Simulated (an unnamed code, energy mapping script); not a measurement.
# NaCrBr3 in the perovskite structure: exchange couplings from total energies

Aim: the exchange couplings of NaCrBr3 in the perovskite structure from the energies of a few collinear orders, and the ordering temperature that they give.

Main program and level: unnamed code; PBEsol with U = 3.32 eV on Cr d, ortho-atomic projectors; plane waves, U on orthogonalised atomic orbitals unless named otherwise, collinear spin, no spin–orbit coupling.

**1. Set-up**

Symmetry: Pm-3m, No. 221, cubic system. Conventional cell: a = 5.193 Å, b = 5.193 Å, c = 5.193 Å, α = 90.00°, β = 90.00°, γ = 90.00°. Na has 12 Br at 3.67 Å nearest. Nearest to Cr lie 6 Br at 2.60 Å. Br has 2 Cr at 2.60 Å and 4 Na at 3.67 Å nearest. Br has 2 Cr at 2.60 Å and 4 Na at 3.67 Å nearest. perovskite prototype, lattice guessed from radii. Farther neighbours and most contacts between anions are not listed.

This cell was built for the study (perovskite prototype, lattice guessed from radii), not taken from an experiment; the compound need not form in this structure.

The cell was relaxed beforehand in the unnamed code under PBEsol with U = 3.15 eV on Cr d, ortho-atomic projectors, from parallel moments.

The U corrects the self-interaction that lets semilocal functionals spread d and f electrons too far. Its value here is typed, not computed.

**2. Seed run in the crystal's own cell**

A corrected shell can settle in several orbital fillings. One parallel run, with an occupation width a fifth wider than the orders use, therefore is to supply the occupation matrices. All orders start from them.

File input.yaml:

```yaml
crystal:
  lattice:
    - [5.193486846, 5.193486846, 0.0]
    - [-5.193486846, 5.193486846, 0.0]
    - [0.0, 0.0, 5.193486846]
  atoms:
    - { symbol: Na, position: [0.0, 0.5, 0.5] }
    - { symbol: Na, position: [0.5, 0.0, 0.5] }
    - { symbol: Cr, position: [0.0, 0.0, 0.0], spin: 3.0 }
    - { symbol: Cr, position: [0.5, 0.5, 0.0], spin: 3.0 }
    - { symbol: Br, position: [0.0, 0.0, 0.5] }
    - { symbol: Br, position: [0.5, 0.5, 0.5] }
    - { symbol: Br, position: [0.25, 0.25, 0.0] }
    - { symbol: Br, position: [0.75, 0.75, 0.0] }
    - { symbol: Br, position: [0.25, 0.75, 0.0] }
    - { symbol: Br, position: [0.75, 0.25, 0.0] }
magnetization:
  spin_polarized: true
kpoints:
  mp_grid: { grid: [5, 5, 7] }
hamiltonian:
  xc: pbesol
  hubbard:
    sites: [{ species: Cr, l: d, u_eff: 3.32 }]
    projectors: ortho-atomic
scf:
  occupations: { method: fermi_dirac, width: 0.06 }
output:
  eigenvalues: true
```

The run is started by

```console
$ dft run input.yaml --threads 4 --pin off --max-ram 8192MiB --backend cpu --events-out ev --progress --plain --runs-dir out
```

Numbers of over 12 decimals in the logs are rounded to 6 here.

Log:

```text
Engine: dft, aarch64-unknown-linux-gnu
Pseudopotentials: kind: paw
Pseudopotential: Na, paw, valence charge 9, recommended cutoff 420 eV (normal), Na.paw
Pseudopotential: Cr, paw, valence charge 14, recommended cutoff 420 eV (normal), Cr.paw
Pseudopotential: Br, paw, valence charge 7, recommended cutoff 420 eV (normal), Br.paw
Functional definition: PBEsol
  exchange = pbesol_x
  correlation = pbesol_c
Crystal: 10 atoms, lattice volume = 280.161 Å³
Basis set: ecut = 420 eV, 5481 PW (Γ)
Bands: 57, of which v1, the nominal top of the filled ones, is band 44 counted from 1 (43 counted from 0)
Symmetry: 32 space group operations
Space group: Pm-3m (ITA 221), of the structure as read, at distance tolerance 6.5e-5 Å
Magnetic group: BNS 221.92 (UNI 1594), of the structure as read, at distance tolerance 6.5e-5 Å
k-points: 24 of 175
Non-local potential: Na, projectors of the file, l = 0: 3, l = 1: 2, l = 2: 1
Non-local potential: Cr, projectors of the file, l = 0: 3, l = 1: 2, l = 2: 3, l = 3: 1
Non-local potential: Br, projectors of the file, l = 0: 2, l = 1: 2, l = 2: 2
PAW form: soft (Blöchl's): semilocal exchange-correlation on the pseudo side does not see the compensation charge
PAW frozen core: Na, regenerated for the run's functional, and the local potential with it (the file was generated under x = pbe(κ = 0.804, μ = 0.219515), c = pbe(β = 0.066725))
PAW frozen core: Cr, regenerated for the run's functional, and the local potential with it (the file was generated under x = pbe(κ = 0.804, μ = 0.219515), c = pbe(β = 0.066725))
PAW frozen core: Br, regenerated for the run's functional, and the local potential with it (the file was generated under x = pbe(κ = 0.804, μ = 0.219515), c = pbe(β = 0.066725))
PAW one-centre angular grid: Na, 110 points (default); XC on 64 Gauss nodes
PAW one-centre angular grid: Cr, 590 points (default); XC on 64 Gauss nodes
PAW one-centre angular grid: Br, 110 points (default); XC on 64 Gauss nodes
Initial density: superposition of atomic densities (chi_scale 0.1, normalization cell, long waves kept (reshape's long-wave potential 0.01 eV rms))
Starting moments: Σ|m| = 6 μB on 2 of 10 sites
Initial wavefunctions: pseudopotential atomic-orbital guess
Functional: x = pbesol(κ = 0.804, μ = 0.123457), c = pbesol(β = 0.046)
SCF iter   1: F=—  HF=-26075.464240 eV  |F-HF|=—  |Δ(HF+E_count)|=         —  Δρ=5.32e-2 (↑5.32e-2 ↓2.10e-2)  dr2=1.04e1  dr2_m=1.99e0  M=8.088 μB ∫|m|=8.823 μB  β_m=1.00  ethr=3.10e-3  ⟨swp⟩=8.1  Hψ=11549  notcnv=0  defer=12
preconditioner: auto → Kerker (q_TF=auto, 2.249 Å⁻¹)  [metal: Δε(μ)=0.010 eV  Ē_g=8.541 eV  σ=0.060 eV  W_gap=0.04  n_scr=46 (ndim 8)  ℏωp=16.6 eV  f_vac=0.002  D(μ)=3.24/eV (n_scr^D=10)]
[...]
SCF iter  15: F=-26074.717752 eV  HF=-26074.717752 eV  |F-HF|=4.47e-9  |Δ(HF+E_count)|=   7.56e-8  Δρ=1.45e-6 (↑1.45e-6 ↓8.39e-7)  dr2=1.12e-8  dr2_m=6.26e-10  M=8.000 μB ∫|m|=8.853 μB  ethr=8.10e-11  ⟨swp⟩=1.0  Hψ=7394  notcnv=0
SCF 1 converged in 15 iterations: F = -26074.717752 eV  dr2 = 1.12e-8
[...]
Symmetry: 16 space group operations
k-points: 36 of 175
[...]
Starting moments: Σ|m| = 6 μB on 2 of 10 sites; this step starts from the density that it was given
[...]
spin=Collinear: Kerker preconditioning applied to the charge; magnetization (m = ρ↑ − ρ↓) channel mixes plain (no charge-response kernel on spin).
[...]
an SCF along what the orbitals of the run's state read of its open shells (or to have them read: on a GPU, or by another smearing), with 16 of the crystal's symmetry operations given up (36 k-points in place of 24), reached no lower state that the run goes on to. This is no proof of a minimum
SCF converged after 15 iterations
an eigenvalue changed by more than its tolerance at an iteration that met the thresholds in force, so the SCF went on 1 time: the last check found none over its tolerance
Magnetization: 8.0000 μB (48.0000 up, 40.0000 down)
Absolute magnetization: 8.8388 μB (∫|ρ↑−ρ↓|, with the PAW one-centre terms)
Spin contamination: 0.2386 ħ² per cell (⟨S²⟩ above its minimum at these occupations)
Per-site moments (μB) at R_I (Å): [(0.00453746, 1.514844), (0.00453746, 1.514844), (3.685368, 1.071157), (3.685368, 1.071157), (-0.052902, 1.071157), (-0.052902, 1.071157), (-0.052879, 1.071157), (-0.052879, 1.071157), (-0.052879, 1.071157), (-0.052879, 1.071157)]
Free energy (F): -26074.717752 eV
Harris-Foulkes:  -26074.717752 eV  (|F-HF|=4.47e-9)
Internal energy: -26074.696535 eV  (E = F + TS)
E sigma→0 (E₀):  -26074.707143 eV
Entropy (-TS):   -0.021218 eV (-2.122 meV/atom)
Fermi energy:    4.185181 eV
--- Per-component energies (eV) ---
  E_band       = -1218.537036
  E_kinetic    = 1727.153489
  E_local      = -8966.857546  (includes V_loc(G=0)·N_el)
  E_nonlocal   = 830.831154
  E_hartree    = 3457.502667
  E_xc         = -1919.079242
  E_vxc        = -1071.859675  (∫ρ·V_xc dr)
  E_hubbard    = 2.509000  (on-site DFT+U / exact-exchange correction)
  E_vhub       = -10.802814  (the Hubbard potential's part of the band-sum identity)
  E_paw        = -16070.144317  (= ΣΔE_a)
  E_vpaw       = -641.999306  (= ΣTr[D̂ρ^β])
  E_aug_tail   = 0.000665  (compensation charges beyond the density's cutoff)
  E_ewald      = -5137.595412
  E_core_change = 0.983009  (= ΣΔE_core)
  E_smearing   = -0.021218  (= −TS)
  E_closure    = 0.000000  (closes the sum)
  Σ components = -26074.717752   (vs F -26074.717752, Δ=0.00e0)
--- Band table (eV; the first three rows and the last of 48) ---
  k-point 0 ↑: bands = [... 40 lower, 2.4358, 2.4367, 2.7004, 2.9117, 2.9117, 2.9683, 2.9985, 3.0111, ... 9 higher]
  k-point 1 ↑: bands = [... 40 lower, 2.5113, 2.5113, 2.7105, 2.8981, 2.8981, 2.9711, 3.0106, 3.4011, ... 9 higher]
  k-point 2 ↑: bands = [... 40 lower, 2.7236, 2.7236, 2.7356, 2.8763, 2.8763, 2.9774, 3.0094, 3.7401, ... 9 higher]
  k-point 23 ↓: bands = [... 40 lower, 7.8383, 7.9608, 8.0889, 8.2567, 8.4353, 8.4709, 8.4821, 8.5128, ... 9 higher]
Occupation matrices written to <dir>
```

It took 3.4 min on 4 threads of Arm Neoverse N1, shared host; peak memory 2.7 GiB.

Read from the output:

| Item | Value |
| --- | --- |
| final state | ferromagnetic |
| electrons in the corrected shells | 4.765, 4.765 e |
| largest moment | 3.685 μB |

**3. Order 1: parallel, cell A of 10 atoms**

The parallel order is the zero of energy for this cell and mesh.

This run holds the same structure in another cell (a 7.345 → 5.193 Å, c 5.193 → 7.345 Å).

File input.yaml:

```yaml
crystal:
  lattice:
    - [0.0, 0.0, 5.193486846]
    - [5.193486846, 5.193486846, 0.0]
    - [-5.193486846, 5.193486846, 0.0]
  atoms:
    - { symbol: Na, position: [0.5, 0.0, 0.5] }
    - { symbol: Na, position: [0.5, 0.5, 0.0] }
    - { symbol: Cr, position: [0.0, 0.0, 0.0], spin: 3.0 }
    - { symbol: Cr, position: [0.0, 0.5, 0.5], spin: 3.0 }
    - { symbol: Br, position: [0.5, 0.0, 0.0] }
    - { symbol: Br, position: [0.5, 0.5, 0.5] }
    - { symbol: Br, position: [0.0, 0.25, 0.25] }
    - { symbol: Br, position: [0.0, 0.75, 0.75] }
    - { symbol: Br, position: [0.0, 0.25, 0.75] }
    - { symbol: Br, position: [0.0, 0.75, 0.25] }
magnetization:
  spin_polarized: true
kpoints:
  mp_grid: { grid: [7, 5, 5] }
hamiltonian:
  xc: pbesol
  hubbard:
    sites:
      - { species: Cr, l: d, u_eff: 3.32 }
      - { site: 2, l: d, u_eff: 3.32, starting_ns: [{ spin: up, occupation_matrix: cr3_major }, { spin: down, occupation_matrix: cr3_minor }] }
      - { site: 3, l: d, u_eff: 3.32, starting_ns: [{ spin: up, occupation_matrix: cr4_major }, { spin: down, occupation_matrix: cr4_minor }] }
    projectors: ortho-atomic
    occupation_matrices:
      cr3_major:
        matrix:
          - [0.715, 0.0, 0.0, 0.0, 0.0]
          - [0.0, 0.993, 0.0, 0.0, 0.0]
          - [0.0, 0.0, 0.993, 0.0, 0.0]
          - [0.0, 0.0, 0.0, 0.71, 0.0]
          - [0.0, 0.0, 0.0, 0.0, 0.993]
      cr3_minor:
        matrix:
          - [0.119, 0.0, 0.0, 0.0, 0.0]
          - [0.0, 0.04, 0.0, 0.0, 0.0]
          - [0.0, 0.0, 0.04, 0.0, 0.0]
          - [0.0, 0.0, 0.0, 0.119, 0.0]
          - [0.0, 0.0, 0.0, 0.0, 0.04]
      cr4_major:
        matrix:
          - [0.715, 0.0, 0.0, 0.0, 0.0]
          - [0.0, 0.993, 0.0, 0.0, 0.0]
          - [0.0, 0.0, 0.993, 0.0, 0.0]
          - [0.0, 0.0, 0.0, 0.71, 0.0]
          - [0.0, 0.0, 0.0, 0.0, 0.993]
      cr4_minor:
        matrix:
          - [0.119, 0.0, 0.0, 0.0, 0.0]
          - [0.0, 0.04, 0.0, 0.0, 0.0]
          - [0.0, 0.0, 0.04, 0.0, 0.0]
          - [0.0, 0.0, 0.0, 0.119, 0.0]
          - [0.0, 0.0, 0.0, 0.0, 0.04]
scf:
  occupations: { method: fermi_dirac, width: 0.05 }
output:
  eigenvalues: true
  write_density: true
  write_potential: true
  elf: true
  volumetric_format: npy
```

Log:

```text
[...]
Crystal: 10 atoms, lattice volume = 280.161 Å³
Basis set: ecut = 420 eV, 5481 PW (Γ)
Bands: 57, of which v1, the nominal top of the filled ones, is band 44 counted from 1 (43 counted from 0)
Symmetry: 32 space group operations
[...]
k-points: 24 of 175
[...]
Starting moments: Σ|m| = 6 μB on 2 of 10 sites
[...]
SCF iter   1: F=—  HF=-26075.867066 eV  |F-HF|=—  |Δ(HF+E_count)|=         —  Δρ=5.06e-2 (↑5.06e-2 ↓2.14e-2)  dr2=8.51e0  dr2_m=1.97e0  M=8.021 μB ∫|m|=8.823 μB  β_m=1.00  ethr=3.10e-3  ⟨swp⟩=8.1  Hψ=11462  notcnv=0  defer=13
[...]
SCF iter  15: F=-26074.714406 eV  HF=-26074.714406 eV  |F-HF|=1.97e-8  |Δ(HF+E_count)|=   9.79e-8  Δρ=1.21e-6 (↑1.21e-6 ↓1.12e-6)  dr2=2.57e-8  dr2_m=6.43e-11  M=8.000 μB ∫|m|=8.853 μB  ethr=1.14e-10  ⟨swp⟩=3.0  Hψ=6613  notcnv=0
SCF 1 converged in 15 iterations: F = -26074.714406 eV  dr2 = 2.57e-8
[...]
SCF converged after 15 iterations
Magnetization: 8.0000 μB (48.0000 up, 40.0000 down)
Absolute magnetization: 8.8387 μB (∫|ρ↑−ρ↓|, with the PAW one-centre terms)
[...]
Per-site moments (μB) at R_I (Å): [(0.00453945, 1.514844), (0.00453945, 1.514844), (3.685355, 1.071157), (3.685355, 1.071157), (-0.053009, 1.071157), (-0.053009, 1.071157), (-0.052786, 1.071157), (-0.052786, 1.071157), (-0.052786, 1.071157), (-0.052786, 1.071157)]
Free energy (F): -26074.714406 eV
[...]
Internal energy: -26074.698639 eV  (E = F + TS)
E sigma→0 (E₀):  -26074.706522 eV
Entropy (-TS):   -0.015767 eV (-1.577 meV/atom)
Fermi energy:    4.185449 eV
[...]
--- Specified on-site occupations, and those of the state reported ---
  electrons in the specified blocks: 9.5240 specified, 9.5308 found
  site 2 (l=d) ↑: largest change of an orbital's occupation 0.0016; electrons 4.4040 specified, 4.4055 found; spectral distance 0.0021
[...]
site 2 (l=d) ↓: largest change of an orbital's occupation 0.0004; electrons 0.3580 specified, 0.3599 found; spectral distance 0.0008
[...]
--- Band table (eV; the first three rows and the last of 48) ---
  k-point 0 ↑: bands = [... 40 lower, 2.4359, 2.4365, 2.7016, 2.9116, 2.9116, 2.9687, 3.0020, 3.0077, ... 9 higher]
  k-point 1 ↑: bands = [... 40 lower, 2.2428, 2.4948, 2.6681, 2.8302, 2.8627, 2.8736, 3.1206, 3.3068, ... 9 higher]
  k-point 2 ↑: bands = [... 40 lower, 2.4953, 2.5250, 2.5655, 2.6280, 2.7195, 2.7697, 3.2255, 3.2798, ... 9 higher]
  k-point 23 ↓: bands = [... 40 lower, 7.8397, 7.9622, 8.0889, 8.2566, 8.4363, 8.4705, 8.4818, 8.5140, ... 9 higher]
Occupation matrices written to <dir>
```

Elapsed: 43 s, on 4 threads; peak memory 1.1 GiB.

Spin moment in the sphere by atom:

```tsv
atom	spin moment in the sphere (μB)
Na1	0.00
Na2	0.00
Cr3	3.69
Cr4	3.69
Br5	-0.05
Br6	-0.05
Br7	-0.05
Br8	-0.05
Br9	-0.05
Br10	-0.05
```

The run ends ferromagnetic.

Spin density in the ac plane at fractional y = 0.000, with atoms of Na and Cr and Br within 0.2 Å of it.

Ten even steps from '0' (-0.1 e/Å³) to '9' (4.9 e/Å³), each cell a mean:
```
63000000000015
11000000000001
00000000000000
00000000000000
00000000000000
00000000000000
00000000000000
00000000000000
00000000000000
00000000000000
00000000000000
00000000000000
00000000000000
00000000000000
00000000000000
00000000000000
00000000000000
32000000000013
93000000000016
```
Columns run along a (5.2 Å), rows up along c (7.3 Å). Atoms in or near the plane, at fractional coordinates: Na at (0.50, 0.50), Cr at (0.00, 0.00), Br at (0.50, 0.00).

ELF in the ac plane at fractional y = 0.000, with atoms of Na and Cr and Br within 0.2 Å of it. It is the smooth field of the valence electrons, not physical close to the nuclei.

Ten even steps from '_' (0.00) to '@' (0.93), each cell a mean:
```
@@##::--##%%::..++%%**..==%%
++==..::**@@%%%%@@%%==..::++
........==##@@@@%%**::......
..______..==####**::______..
__________..::--..__________
____________________________
______________..____________
__________::++++==__________
________..++++==**--________
________..++==--**--________
__________==****++::________
____________::--..__________
____________________________
______________..____________
__________::++++==..________
....____::**%%%%##==..__....
--::..::++%%@@@@@@##--....::
%%**::::##%%**==##%%++..--##
@@##::--%%##____--%%**..++@@
```
Columns run along a (5.2 Å), rows up along c (7.3 Å). Atoms in or near the plane, at fractional coordinates: Na at (0.50, 0.50), Cr at (0.00, 0.00), Br at (0.50, 0.00).

[end of part 1 of 2]

[Logs and program files are shortened in this print: banners, set-up blocks, solver, clock and traceback lines can be left out without a mark of their own.]

[Logs are printed without paths, hosts, clocks, repeated set-up lines and the standing remarks that a program may print on its own settings, such as how far it seeks lower states.]

[Hosts, paths, dates, database ids (printed as entryN), source tags and the programs' standing remarks are cut or masked in the printed files.]

[Where a cell is said to come from a database of computed structures, the database is the Materials Project.]
